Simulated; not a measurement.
# Band gap of MoSO (2H monolayer (Janus)) from density functionals to GW, part 2 of 2

Which level of theory is worth its cost for the gap of MoSO (2H monolayer (Janus))?

Density functionals, hybrids and G0W0, plane waves, PAW. Known limits of the many-body steps: not at the basis limit; coarse mesh for a sheet; no spin-orbit coupling.

So far. Step 5 (HSE06 on the 6×6×1 mesh): The gap stands +0.55 eV against PBE. Step 6 (PBE0 on the 6×6×1 mesh): The gap stands +1.23 eV against PBE.

In doubt: masses and optical values from hybrid runs of this build are listed as unsure (step 8), which bears on the screening that GW takes from such a start.

## Step 7: G0W0@PBE, 6×6×1 mesh, 435 empty bands, screening to 90 eV, PAW set soft_1 files

Now the one-shot GW correction: screening in the RPA, then the self-energy of the levels asked for. This step takes PAW set soft_1 files.

This step: G0W0 on PBE, plane waves, PAW; PAW set soft_1.

File input.yaml:

```yaml
crystal:
  lattice:
    - [3.0000149636, 0.0, 0.0]
    - [-1.5000074818, 2.5980891702, 0.0]
    - [0.0, 0.0, 28.8]
  atoms:
    - { symbol: Mo, position: [0.3333333333, 0.6666666667, 0.5083329186] }
    - { symbol: O, position: [0.6666666667, 0.3333333333, 0.5482210235] }
    - { symbol: S, position: [0.6666666667, 0.3333333333, 0.4517789765] }
  periodic: [true, true, false]
kpoints:
  mp_grid: { grid: [6, 6, 1] }
hamiltonian:
  xc: pbe
  pseudopotentials: { kind: paw, paw: { folder: soft_1 } }
scf:
  occupations: { method: fixed }
  convergence: { dr2_threshold: 1.0e-10 }
gw:
  n_empty_bands: 435
  ecut_chi: 90.0
  qp_bands: [v2, c2]
  qp_kpoints: band_edges
  screening: { model: contour_deformation }
```

Command:

```
$ dft run input.yaml --threads 4 --pin off --max-ram 17510MiB --backend cpu --events-out ev --progress --plain --runs-dir out
```

Numbers of over 12 decimals in the logs are rounded to 6 here.

What it wrote:

```text
[...]
Crystal: 3 atoms, lattice volume = 224.476 Å³
Basis set: ecut = 420 eV, 4249 PW (Γ)
Bands: 17, of which v1, the nominal top of the filled ones, is band 13 counted from 1 (12 counted from 0)
Symmetry: 6 space group operations
[...]
k-points: 7 of 36 (time reversal used)
[...]
1    15     -3.7560   -16.2713    -3.8988   -20.9844  0.7056    -2.9188    -2.9417  root
[...]
6    12     -8.8157   -22.7555     3.6944   -18.8000  0.6743    -9.0795    -9.0768  root
     6    13     -6.8360   -20.2551     0.7549   -19.4652  0.7183    -6.8710    -6.8709  root
     6    14     -4.7091   -16.5379    -3.7950   -21.1175  0.7124    -3.9064    -3.9246  root
     6    15     -3.0231   -14.0651    -4.5584   -19.4439  0.7052    -2.1776    -2.2027  root
[key lines of the parts left out:]
SCF converged after 15 iterations
Free energy (F): -6426.993180 eV
Fermi energy:    -5.797122 eV
```

It took 2.7 min on 4 threads of Arm Neoverse V2, shared host; peak memory 3.4 GiB.

This step gave:

```
bands summed                                 : 448
plane waves in the screening matrix          : 447
G0W0 gap on the mesh                         : 1.880 eV
k of the valence top                         : 0, 0, 0
k of the conduction bottom                   : 0.3333, 0.3333, 0
starting gap on the mesh                     : 1.088 eV
least direct G0W0 gap on the computed points : 2.946 eV
```

The gap on the mesh goes from 1.09 eV to 1.88 eV, a correction of +0.79 eV. Between the two edge states, bare exchange in place of the xc potential would open the gap by 5.92 eV, and correlation takes back 5.13 eV.

## Step 8: G0W0@HSE06, 6×6×1 mesh, 202 empty bands, screening to 54 eV, PAW set soft_1 files

The same correction from a different start measures what one shot leaves open. Bands and cutoff are not those of the step before, so part of the change comes from them.

This step: G0W0 on HSE06, plane waves, PAW; PAW set soft_1.

Edit input.yaml of step 7 so:

```diff
@@ -13,3 +13,3 @@
 hamiltonian:
-  xc: pbe
+  xc: hse06
   pseudopotentials: { kind: paw, paw: { folder: soft_1 } }
@@ -17,6 +17,5 @@
   occupations: { method: fixed }
-  convergence: { dr2_threshold: 1.0e-10 }
 gw:
-  n_empty_bands: 435
-  ecut_chi: 90.0
+  n_empty_bands: 202
+  ecut_chi: 54.0
   qp_bands: [v2, c2]
```

What it wrote:

```text
[...]
Crystal: 3 atoms, lattice volume = 224.476 Å³
Basis set: ecut = 420 eV, 4249 PW (Γ)
Bands: 17, of which v1, the nominal top of the filled ones, is band 13 counted from 1 (12 counted from 0)
Symmetry: 6 space group operations
[...]
k-points: 7 of 36 (time reversal used)
[...]
1    14     -3.8428   -14.2548    -3.5528   -18.5868  0.7555    -3.0501    -3.0637  root
     1    15     -3.5899   -15.8832    -3.5076   -20.2537  0.7455    -2.7094    -2.7271  root
[...]
6    12     -9.8838   -22.4727     3.4754   -19.4382  0.7201    -9.4476    -9.4429  root
     6    13     -7.4431   -20.0980     0.8867   -19.5854  0.7556    -7.0709    -7.0689  root
     6    14     -4.7471   -16.4167    -3.3034   -20.6187  0.7517    -3.8319    -3.8484  root
     6    15     -2.7134   -13.5156    -4.0995   -18.3605  0.7478    -1.9524    -1.9681  root
[key lines of the parts left out:]
Free energy (F): -6429.029041 eV
Fermi energy:    -6.381900 eV
```

Elapsed: 2.1 min, on 4 threads; peak memory 2.5 GiB.

Numbers from this step:

* bands summed: 215
* plane waves in the screening matrix: 197
* G0W0 gap on the mesh: 2.111 eV
* k of the valence top: 0, 0, 0
* k of the conduction bottom: 0.3333, 0.3333, 0
* starting gap on the mesh: 1.635 eV
* least direct G0W0 gap on the computed points: 3.221 eV

Against the run with 6×6×1 mesh, 435 empty bands, screening to 90 eV, PAW set soft_1 files on PBE, the gap moves by +0.23 eV, while the start moved by +0.55 eV.

## Step 9: All levels together

Times are wall times on 4 threads of Arm Neoverse V2, shared host, good to a factor of about two. G0W0 rows are gaps on the mesh, lowered by the amount that the mesh misses the start's edges, a rough step that assumes the same correction there, and left as they are where G0W0 moved an edge. Each GW time includes its own self-consistent start, and the row with a band path holds that path's cost.

| level | mesh | empty bands, cutoff | gap (eV) | least direct gap (eV) | time |
| --- | --- | --- | --- | --- | --- |
| PBE | 9×9×1 | - | 1.09 | 2.04 | 4 s |
| PBE+SOC | 9×9×1 | - | 1.08 | 2.03 | 17 s |
| r2SCAN | 9×9×1 | - | 1.18 | 2.25 | 5.8 s |
| HSE06 | 6×6×1 | - | 1.63 | 2.70 | 32 s |
| PBE0 | 6×6×1 | - | 2.32 | 3.39 | 28 s |
| G0W0@PBE | 6×6×1 | 435, 90 eV | 1.88 | - | 2.7 min |
| G0W0@HSE06 | 6×6×1 | 202, 54 eV | 2.11 | - | 2.1 min |

## Step 10: Results

- PBE: 1.09 eV
- PBE+SOC: 1.08 eV
- r2SCAN: 1.18 eV
- HSE06: 1.63 eV
- PBE0: 2.32 eV
- G0W0@PBE: 1.88 eV (448 bands)
- G0W0@HSE06: 2.11 eV (215 bands)
- how G0W0 is read: gap on the mesh, lowered by the amount that the mesh misses the start's edges, a rough step that assumes the same correction there
- known limits: not at the basis limit; coarse mesh for a sheet; no spin-orbit coupling

The lowest rung within 0.25 eV of G0W0@PBE is HSE06 (1.63 eV). Of the functionals, HSE06 lies nearest G0W0@PBE (−0.25 eV), at 0.20 times its time. The G0W0 values span 0.23 eV over their starting points, which themselves span 0.55 eV; the highest and lowest are at different counts of bands, so the spread is not like for like. PBE0 lies 0.68 eV above HSE06, from the long-range exchange that HSE06 screens away. Spin-orbit coupling changes the PBE gap by −0.005 eV; only rows marked SOC hold it. The G0W0 rows differ in bands and cutoff, so their differences hold a basis part of either sign. Bands and cutoff are finite, so the gap is not at the basis limit. The miss can reach some tenths of an eV and take either sign; the mesh is an error of its own. The mesh in the plane is coarse for a sheet; gap and any exciton binding can still move on denser ones.

[Paths, hosts, dates, memory and timing lines, banners, echoed tables and standing remarks are left out of the program output.]

[Logs are printed without paths, hosts, clocks, repeated set-up lines and the standing remarks that a program may print on its own settings, such as how far it seeks lower states.]

[Runs of the session that timed out or met a known fault of the program may be left out.]

[Cells called generated may have been cut or substituted from an entry of the Crystallography Open Database or the Materials Project.]

[Hosts, paths, dates, database ids (printed as entryN), source tags and the programs' standing remarks are cut or masked in the printed files.]
